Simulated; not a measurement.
# Simulated STM of Cu(100)-c(2x2)-F, top site, part 2 of 3

Wanted: filled- and empty-state images of Cu(100)-c(2x2)-F, top site.

Plane-wave DFT, PBE-D3(BJ), built-in PAW (the session's first sound run).

So far, work function, upper face (eV): step 2 (relaxation) 8.03.

**3. Images and spectra**

This step: plane-wave DFT, PBE-D3(BJ), built-in PAW; Tersoff-Hamann images.

In the Tersoff-Hamann model the current follows the density of the states between the Fermi level and the bias, at the tip's place. That density is a faint tail, so the mesh is dense, empty bands are added and converged tightly, and narrow windows give the spectrum.

Input file input.yaml:

```yaml
crystal:
  lattice:
    - [3.61, 0.0, 0.0]
    - [0.0, 3.61, 0.0]
    - [0.0, 0.0, 24.3424293761]
  atoms:
    - { symbol: Cu, position: [0.0, 0.5, 0.3491845398] }
    - { symbol: Cu, position: [0.5, 0.0, 0.3491845398] }
    - { symbol: Cu, position: [0.0, 0.0, 0.4233349039] }
    - { symbol: Cu, position: [0.5, 0.5, 0.4233349039] }
    - { symbol: Cu, position: [0.0, 0.5, 0.4963570224] }
    - { symbol: Cu, position: [0.5, 0.0, 0.4963570224] }
    - { symbol: Cu, position: [0.0, 0.0, 0.5665530051] }
    - { symbol: Cu, position: [0.5, 0.5, 0.5715089897] }
    - { symbol: F, position: [0.0, 0.0, 0.6401820133] }
kpoints:
  mp_grid: { grid: [16, 16, 1] }
hamiltonian:
  xc: pbe
  dispersion: d3bj
scf:
  occupations: { method: fermi_dirac, width: 0.05 }
  convergence: { dr2_threshold: 1.0e-09 }
  n_extra_bands: 20
efield:
  axis: 3
  dipole_correction: true
  ramp_position: 0.97
  ramp_width: 0.06
output:
  band_densities:
    - { e_range: [-0.05, 0] }
    - { e_range: [-0.4, 0] }
    - { e_range: [-1.2, 0] }
    - { e_range: [0, 0.05] }
    - { e_range: [0, 0.4] }
    - { e_range: [0, 1.2] }
    - { e_range: [-2.0, -1.8] }
    - { e_range: [-1.8, -1.6] }
    - { e_range: [-1.6, -1.4] }
    - { e_range: [-1.4, -1.2] }
    - { e_range: [-1.2, -1.0] }
    - { e_range: [-1.0, -0.8] }
    - { e_range: [-0.8, -0.6] }
    - { e_range: [-0.6, -0.4] }
    - { e_range: [-0.4, -0.2] }
    - { e_range: [-0.2, 0.0] }
    - { e_range: [0.0, 0.2] }
    - { e_range: [0.2, 0.4] }
    - { e_range: [0.4, 0.6] }
    - { e_range: [0.6, 0.8] }
    - { e_range: [0.8, 1.0] }
    - { e_range: [1.0, 1.2] }
    - { e_range: [1.2, 1.4] }
    - { e_range: [1.4, 1.6] }
    - { e_range: [1.6, 1.8] }
    - { e_range: [1.8, 2.0] }
  band_residual_tolerance: 0.0001
  dos: { projected: true, e_range: [-5, 4] }
  write_potential: true
  write_density: true
  volumetric_format: npy
basis:
  ecutwfc: "600 eV"
```

Command:

```bash
dft run input.yaml --threads 4 --pin off --max-ram 6144MiB --backend cpu --events-out ev --progress --plain --runs-dir out
```

Numbers of over 12 decimals in the logs are rounded to 6 here.

The log of the run:

```text
[...]
Crystal: 9 atoms, lattice volume = 317.233 Å³
Basis set: ecut = 600 eV, 10553 PW (Γ)
Bands: 100, of which v1, the nominal top of the filled ones, is band 80 counted from 1 (79 counted from 0)
Symmetry: 8 space group operations
[...]
k-points: 45 of 256
[...]
SCF iter   1: F=—  HF=-53810.416968 eV  |F-HF|=—  |Δ(HF+E_count)|=         —  Δρ=1.41e-2  dr2=3.85e0  ethr=1.77e-3  p=-0.324 e·Å  D=-1.85e-1 V/Å  ΔV_dip=4.50 eV  dr2_dipole=1.52e0  V_vac-E_F(+/−)=8.64/4.14 eV  ⟨swp⟩=9.1  Hψ=22324  notcnv=0  defer=322
[...]
SCF iter  14: F=-53810.265323 eV  HF=-53810.265323 eV  |F-HF|=1.57e-9  |Δ(HF+E_count)|=   2.25e-8  Δρ=4.31e-7  dr2=4.94e-10  ethr=1.00e-12  p=-0.254 e·Å  D=-1.45e-1 V/Å  ΔV_dip=3.53 eV  dr2_dipole=2.79e-11  V_vac-E_F(+/−)=8.08/4.55 eV  ⟨swp⟩=20.1  Hψ=23070  notcnv=0
SCF 1 converged in 14 iterations: F = -53810.265323 eV  dr2 = 4.94e-10
[...]
WARN: The output density's exchange-correlation potential varies sharply where the density is thin. Do not read a vacuum level from v_tot or v_xc, or from such a field of the output density. On a cell that repeats whose density bears no net charge and no dipole along the vacuum's axis use v_es (v_loc + v_h of the components); under efield.dipole_correction with no amplitude use v_es + v_field, which holds any externa [...]
SCF converged after 14 iterations
Free energy (F): -53810.265323 eV
[...]
Internal energy: -53810.243681 eV  (E = F + TS)
E sigma→0 (E₀):  -53810.254502 eV
Entropy (-TS):   -0.021642 eV (-2.405 meV/atom)
Fermi energy:    0.781014 eV
Dipole field:    D = -0.145027 V/Å  (p = -0.254253 e·Å, saw-weighted, corrected)
Work function:   Φ+ = 8.0789 eV   Φ− = 4.5486 eV
[...]
--- Band table (eV; the first three rows and the last of 45) ---
  k-point 0: bands = [... 76 lower, -0.2767, -0.2618, -0.0883, 1.2676, 3.2972, 3.2972, 3.6868, 5.2585, ... 16 higher]
  k-point 1: bands = [... 76 lower, -0.3093, -0.2904, -0.0568, 1.3473, 2.9690, 3.3995, 3.7461, 5.2481, ... 16 higher]
  k-point 2: bands = [... 76 lower, -0.3907, -0.3677, 0.0316, 1.5626, 2.2238, 3.6893, 3.8881, 4.3645, ... 16 higher]
  k-point 44: bands = [... 76 lower, 0.4712, 0.4712, 0.5496, 0.5996, 0.7332, 0.7391, 1.4578, 1.4578, ... 16 higher]
--- Band densities, each state counted as filled ---
  window                                       electrons  max residual (eV)  cut levels
  e_range: [-0.05, 0]                           0.140625             3.4e-6           0
  e_range: [-0.4, 0]                            1.171875             3.4e-6           0
  e_range: [-1.2, 0]                            4.882812             3.4e-6           0
  e_range: [0, 0.05]                            0.125000             1.4e-6           0
  e_range: [0, 0.4]                             0.875000             4.5e-5           0
  e_range: [0, 1.2]                             3.117188             4.5e-5           0
  e_range: [-2, -1.8]                           5.820312             1.6e-6           0
  e_range: [-1.8, -1.6]                         7.718750             1.7e-6           0
  e_range: [-1.6, -1.4]                         7.757812             1.5e-6           0
  e_range: [-1.4, -1.2]                         4.023438             1.2e-6           0
  e_range: [-1.2, -1]                           1.734375             1.6e-6           0
  e_range: [-1, -0.8]                           0.601562             1.3e-6           0
  e_range: [-0.8, -0.6]                         0.750000             1.4e-6           0
  e_range: [-0.6, -0.4]                         0.625000             1.6e-6           0
  e_range: [-0.4, -0.2]                         0.648438             1.5e-6           0
  e_range: [-0.2, 0]                            0.523438             3.4e-6           0
  e_range: [0, 0.2]                             0.468750             3.3e-5           0
  e_range: [0.2, 0.4]                           0.406250             4.5e-5           0
  e_range: [0.4, 0.6]                           0.695312             3.4e-5           0
  e_range: [0.6, 0.8]                           0.593750             2.5e-5           0
  e_range: [0.8, 1]                             0.437500             2.1e-5           0
  e_range: [1, 1.2]                             0.515625             2.3e-5           0
  e_range: [1.2, 1.4]                           0.375000             4.1e-5           0
  e_range: [1.4, 1.6]                           0.562500             3.5e-5           0
  e_range: [1.6, 1.8]                           0.500000             2.8e-5           0
  e_range: [1.8, 2]                             0.312500             3.0e-5           0
```

Elapsed: 2 min, on 4 threads of Intel Xeon Platinum 8259CL at 2.50GHz (Skylake/Cascade Lake), shared host; peak memory 3.1 GiB; 7.8 min of CPU time.

In the SCF lines HF is the Harris–Foulkes energy and dr2 the Hartree energy of the density residual, in eV; the loop may stop once dr2 is under the threshold and the program's other checks hold. Hψ counts applications of the Hamiltonian.

Numbers from this step:

- energy at zero smearing: -53810.2545 eV
- work function, upper face: 8.079 eV
- work function, lower face: 4.549 eV
- dipole along the normal: -0.2543 e·Å
- decay constant at -0.05 V: 1.764 Å⁻¹
- decay constant at -0.4 V: 1.616 Å⁻¹
- decay constant at -1.2 V: 1.637 Å⁻¹
- decay constant at +0.05 V: 1.664 Å⁻¹
- decay constant at +0.4 V: 1.637 Å⁻¹
- decay constant at +1.2 V: 1.472 Å⁻¹
- step between the vacuum levels: 3.530 eV

Tip height over the top atom over a1 and a2. Constant current at the density 5.217e-08 e/Å^3, sample bias +0.05 V.

Ten even steps from '0' (2.26 Å) to '9' (3.29 Å), each cell a mean:
```
999999988776655555667788999999
999999888776655555667788899999
999998887776555455567778889999
999988887766554445566778888999
888888777665544444556677788888
888877776655433333455667777888
777777665544332223344556677777
776666655443222122234455666667
666655544332211011223344555666
555555443322100000122334455555
555544433221100000112233444555
555554443321100000112334445555
666555544332110001123344555566
666666555433221112233455566666
777776665544332223344556667777
888777766554433333445566777788
888888777665444344456677788888
999888877766544444566777888899
999998887766555455566778889999
999999888776655555667788899999
999999988776655555667788999999
999999988776655555667788999999
```
Columns: a1 from 0 to 0.967; rows upwards: a2 from 0 to 0.967.

Tip height over the top atom over a1 and a2. Constant current at the density 4.098e-07 e/Å^3, sample bias +0.4 V.

Ten even steps from '_' (2.30 Å) to '@' (3.29 Å), each cell a mean:
```
@@@@@@@@@@@@@@%%%%####****++++++++++****####%%%%@@@@@@@@@@@@
@@@@@@@@@@@@%%%%%%####****++++++++++****####%%%%%%@@@@@@@@@@
@@@@@@@@@@%%%%%%####****++++======++++****####%%%%%%@@@@@@@@
@@@@@@@@%%%%%%######**++++==========++++**######%%%%%%@@@@@@
%%%%%%%%%%%%######****++======--======++****######%%%%%%%%%%
%%%%%%%%######******++====----------====++******######%%%%%%
##########******++++====----::::::----====++++******########
************++++++====--::::......::::--====++++++**********
******++++++++====----::......__......::----====++++++++****
++++++++++======----::....__________....::----======++++++++
++++++++======----::::..______________..::::----======++++++
++++++++++====----::::....__________....::::----====++++++++
****++++++++======--::::....______....::::--======++++++++**
**********++++++====----::..........::----====++++++********
##########******++++====--::::::::::--====++++******########
%%%%%%########****++++====----------====++++****########%%%%
%%%%%%%%%%%%####****++++====------====++++****####%%%%%%%%%%
@@@@@@%%%%%%%%####****++++==========++++****####%%%%%%%%@@@@
@@@@@@@@@@%%%%%%####****++++======++++****####%%%%%%@@@@@@@@
@@@@@@@@@@@@%%%%%%####****++++++++++****####%%%%%%@@@@@@@@@@
@@@@@@@@@@@@%%%%%%####****++++++++++****####%%%%%%@@@@@@@@@@
@@@@@@@@@@@@@@%%%%####****++++++++++****####%%%%@@@@@@@@@@@@
```
Columns: a1 from 0 to 0.967; rows upwards: a2 from 0 to 0.967.

Tip height over the top atom over a1 and a2. Constant current at the density 6.366e-07 e/Å^3, sample bias -0.4 V.

Ten even steps from '_' (2.41 Å) to '@' (3.26 Å), each cell a mean:
```
@@@@@@@@@@@@%%%%%%####****++++++++++****####%%%%%%@@@@@@@@@@
@@@@@@@@@@@@%%%%%%####****++++++++++****####%%%%%%@@@@@@@@@@
@@@@@@@@@@%%%%%%####****++++++++++++++****####%%%%%%@@@@@@@@
@@@@@@%%%%%%%%####****++++++======++++++****####%%%%%%%%@@@@
%%%%%%%%%%%%####****++++==============++++****####%%%%%%%%%%
%%%%%%########****++++====----------====++++****########%%%%
##########******++++====----::::::----====++++******########
************++++++==----::::......::::----==++++++**********
********++++++====----::......__......::----====++++++******
++++++++++++====----::....__________....::----====++++++++++
++++++++++====----::::....__________....::::----====++++++++
++++++++++======----::....__________....::----======++++++++
******++++++++====--::::....______....::::--====++++++++****
**********++++++====----::::......::::----====++++++********
########********++++==----::::::::::----==++++********######
%%%%##########****++++====----------====++++****##########%%
%%%%%%%%%%######****++++======--======++++****######%%%%%%%%
@@@@@@%%%%%%%%####****++++==========++++****####%%%%%%%%@@@@
@@@@@@@@@@%%%%%%####****++++++==++++++****####%%%%%%@@@@@@@@
@@@@@@@@@@@@%%%%%%####****++++++++++****####%%%%%%@@@@@@@@@@
@@@@@@@@@@@@%%%%%%####****++++++++++****####%%%%%%@@@@@@@@@@
@@@@@@@@@@@@@@%%%%####****++++++++++****####%%%%@@@@@@@@@@@@
```
Columns: a1 from 0 to 0.967; rows upwards: a2 from 0 to 0.967.

Tip height over the top atom over a1 and a2. Constant current at the density 2.780e-06 e/Å^3, sample bias -1.2 V.

Ten even steps from '0' (2.49 Å) to '9' (3.24 Å), each cell a mean:
```
999999888776655555667788899999
999999887776655555667778899999
999998887766555555566778889999
999888877665544444556677888899
888887776655444444455667778888
888777766554433333445566777788
777776655443322222334455667777
666666554433221112233445566666
666555544322111011122344555566
555554443321100000112334445555
555554433221000000012233445555
555554443221100000112234445555
665555443322110001122334455556
666665554432211111223445556666
777766655443322222334455666777
777777665544333333344556677777
888887776655443334455667778888
998888877665544444556677888889
999988887766555455566778888999
999999887766655555666778899999
999999888776655555667788899999
999999888776655555667788899999
```
Columns: a1 from 0 to 0.967; rows upwards: a2 from 0 to 0.967.

Density over a1 and a2. Constant height 5 Å over the top atom, sample bias -0.4 V.

Values in units of 1e-9 e/Å³, 12 rows by 16 columns, each cell a mean:
```
1.5 1.5 1.4 1.3 1.2 1.1 1.0 0.9 0.9 1.0 1.0 1.1 1.2 1.4 1.4 1.5
1.4 1.4 1.3 1.2 1.1 1.0 0.9 0.9 0.9 0.9 1.0 1.1 1.2 1.3 1.4 1.4
1.3 1.2 1.2 1.1 1.0 0.9 0.8 0.8 0.8 0.8 0.9 1.0 1.0 1.1 1.2 1.3
1.1 1.1 1.0 1.0 0.9 0.8 0.7 0.7 0.7 0.7 0.8 0.8 0.9 1.0 1.1 1.1
1.0 1.0 0.9 0.9 0.8 0.7 0.7 0.6 0.6 0.6 0.7 0.8 0.8 0.9 1.0 1.0
0.9 0.9 0.9 0.8 0.7 0.7 0.6 0.6 0.6 0.6 0.6 0.7 0.8 0.8 0.9 0.9
1.0 0.9 0.9 0.8 0.8 0.7 0.6 0.6 0.6 0.6 0.7 0.7 0.8 0.9 0.9 1.0
1.0 1.0 1.0 0.9 0.8 0.7 0.7 0.7 0.6 0.7 0.7 0.8 0.9 0.9 1.0 1.0
1.2 1.2 1.1 1.0 0.9 0.9 0.8 0.7 0.7 0.8 0.8 0.9 1.0 1.1 1.1 1.2
1.3 1.3 1.2 1.1 1.1 1.0 0.9 0.8 0.8 0.8 0.9 1.0 1.1 1.2 1.3 1.3
1.5 1.4 1.4 1.3 1.2 1.0 1.0 0.9 0.9 0.9 1.0 1.1 1.2 1.3 1.4 1.5
1.5 1.5 1.4 1.3 1.2 1.1 1.0 1.0 0.9 1.0 1.0 1.1 1.3 1.4 1.5 1.5
```
Columns: a1 from 0 to 0.967; rows upwards: a2 from 0 to 0.967.

The local density of states 4 A over the top atom by energy, zero at the Fermi level; values in e/(Å³ eV):

```csv
energy (eV),mean over the cell,over F (atom 9),over Cu (atom 7)
-1.90,2.7e-8,3.0e-8,3.0e-8
-1.70,3.8e-8,3.3e-8,3.3e-8
-1.50,3.7e-8,3.9e-8,3.9e-8
-1.30,7.2e-8,8.7e-8,8.7e-8
-1.10,1.2e-7,2.2e-7,2.2e-7
-0.90,6.0e-8,1.2e-7,1.2e-7
-0.70,9.8e-8,1.6e-7,1.6e-7
-0.50,1.1e-7,1.9e-7,1.9e-7
-0.30,7.6e-8,1.4e-7,1.4e-7
-0.10,4.7e-8,9.2e-8,9.2e-8
-0.03,8.9e-9,1.9e-8,1.9e-8
0.03,3.7e-8,8.2e-8,8.2e-8
0.10,3.1e-8,6.9e-8,6.9e-8
0.30,4.5e-8,9.7e-8,9.7e-8
0.50,8.2e-8,1.4e-7,1.4e-7
0.70,8.9e-8,1.2e-7,1.2e-7
0.90,7.9e-8,9.8e-8,9.8e-8
1.10,1.7e-7,2.4e-7,2.4e-7
1.30,7.9e-8,1.2e-7,1.2e-7
1.50,1.4e-7,2.1e-7,2.1e-7
1.70,7.1e-8,9.4e-8,9.4e-8
1.90,1.5e-7,2.1e-7,2.1e-7
```

States from -1.2 to 0 eV. The planar mean of the window's density by height over the top atom:

```csv
height over the top atom (Å),planar mean of the window's density (e/Å³)
1.50,4.4e-4
1.75,1.9e-4
2.00,8.0e-5
2.25,3.4e-5
2.50,1.5e-5
2.75,6.4e-6
3.00,2.8e-6
3.25,1.2e-6
3.50,5.3e-7
3.75,2.3e-7
4.00,1.0e-7
4.25,4.5e-8
4.50,2.0e-8
4.75,8.9e-9
5.00,4.0e-9
5.25,1.8e-9
5.50,8.1e-10
5.75,3.7e-10
6.00,1.7e-10
6.25,7.8e-11
6.50,3.9e-11
6.75,2.1e-11
7.00,1.3e-11
```

Projected DOS per atom over height of the atomic layer and energy from the Fermi level. Layers: Cu2 Cu2 Cu2 Cu2 F from below.

Ten even steps from '0' (0.02 states/eV) to '9' (5.81 states/eV), each cell a mean:
```
00000
00000
00000
00000
00000
00000
00000
00000
00000
00000
00000
00000
10143
85592
85450
84441
56631
44522
24344
14422
13212
01111
```
Columns: height of the atomic layer (Å) from 8.5 to 15.6; rows upwards: energy from the Fermi level (eV) from -4.97 to 3.92.

Band density in the ca plane at fractional y = 0.000, with atoms of Cu and F within 0.2 Å of it.

Ten steps, logarithmic in the rise over the least value, from '0' (0.00 × 1e-2 Å⁻³) to '9' (3.58 × 1e-2 Å⁻³), each cell a mean:
```
01233332256432222258841476200000000000000000
01223332222222222113320133100000000000000000
01223432111111222222210000000000000000000000
01225751111111564222110000000000000000000000
01226862111112785222110000000000000000000000
01223532111111343222210000000000000000000000
01223332211122222222210011000000000000000000
01233332234322222135520254200000000000000000
01233332368532221269951476200000000000000000
```
Columns run along c (16.0 Å, from fractional 0.28 to 0.93 of the cell), rows up along a (3.6 Å). Atoms in or near the plane, at fractional coordinates: Cu at (0.35, 0.50), Cu at (0.42, 0.00), Cu at (0.50, 0.50), Cu at (0.57, 0.00), F at (0.64, 0.00).

Band density in the ca plane at fractional y = 0.000, with atoms of Cu and F within 0.2 Å of it.

Values in Å⁻³, 5 rows by 16 columns, each cell a mean:
```
0.00 0.01 0.01 0.03 0.01 0.01 0.03 0.09 0.03 0.03 0.00 0.00 0.00 0.00 0.00 0.00
0.00 0.01 0.01 0.00 0.01 0.02 0.01 0.00 0.00 0.00 0.00 0.00 0.00 0.00 0.00 0.00
0.00 0.05 0.05 0.00 0.00 0.10 0.01 0.00 0.00 0.00 0.00 0.00 0.00 0.00 0.00 0.00
0.00 0.01 0.01 0.00 0.01 0.01 0.01 0.01 0.00 0.00 0.00 0.00 0.00 0.00 0.00 0.00
0.00 0.01 0.01 0.06 0.02 0.01 0.06 0.19 0.05 0.05 0.00 0.00 0.00 0.00 0.00 0.00
```
Columns run along c (16.0 Å, from fractional 0.28 to 0.93 of the cell), rows up along a (3.6 Å). Atoms in or near the plane, at fractional coordinates: Cu at (0.35, 0.50), Cu at (0.42, 0.00), Cu at (0.50, 0.50), Cu at (0.57, 0.00), F at (0.64, 0.00).

Band density in the ca plane at fractional y = 0.000, with atoms of Cu and F within 0.2 Å of it.

Values in Å⁻³, 5 rows by 16 columns, each cell a mean:
```
0.0 0.0 0.0 0.1 0.0 0.0 0.2 0.5 0.1 0.2 0.0 0.0 0.0 0.0 0.0 0.0
0.0 0.1 0.1 0.0 0.0 0.1 0.0 0.0 0.0 0.0 0.0 0.0 0.0 0.0 0.0 0.0
0.0 0.2 0.2 0.0 0.0 0.4 0.0 0.0 0.0 0.0 0.0 0.0 0.0 0.0 0.0 0.0
0.0 0.0 0.0 0.0 0.0 0.0 0.0 0.0 0.0 0.0 0.0 0.0 0.0 0.0 0.0 0.0
0.0 0.0 0.0 0.2 0.1 0.0 0.4 1.1 0.3 0.3 0.0 0.0 0.0 0.0 0.0 0.0
```
Columns run along c (16.0 Å, from fractional 0.28 to 0.93 of the cell), rows up along a (3.6 Å). Atoms in or near the plane, at fractional coordinates: Cu at (0.35, 0.50), Cu at (0.42, 0.00), Cu at (0.50, 0.50), Cu at (0.57, 0.00), F at (0.64, 0.00).

By hand: a state at energy E under a flat barrier decays with κ = 0.512 √(barrier in eV) Å⁻¹. For the window at +0.05 V the mean barrier is 8.08 − (+0.03) = 8.05 eV, so κ = 1.45 Å⁻¹ for states at the zone centre; the fit gives 1.66 Å⁻¹. It is larger, as for states with momentum along the surface, which decay faster.

Over the biases and setpoints the corrugation runs from 0.17 to 1.4 Å.

(Part 2 of 3 ends here.)

[Logs are printed without paths, hosts, clocks, repeated set-up lines and the standing remarks that a program may print on its own settings, such as how far it seeks lower states.]

[Hosts, paths, dates, database ids (printed as entryN), source tags and the programs' standing remarks are cut or masked in the printed files.]
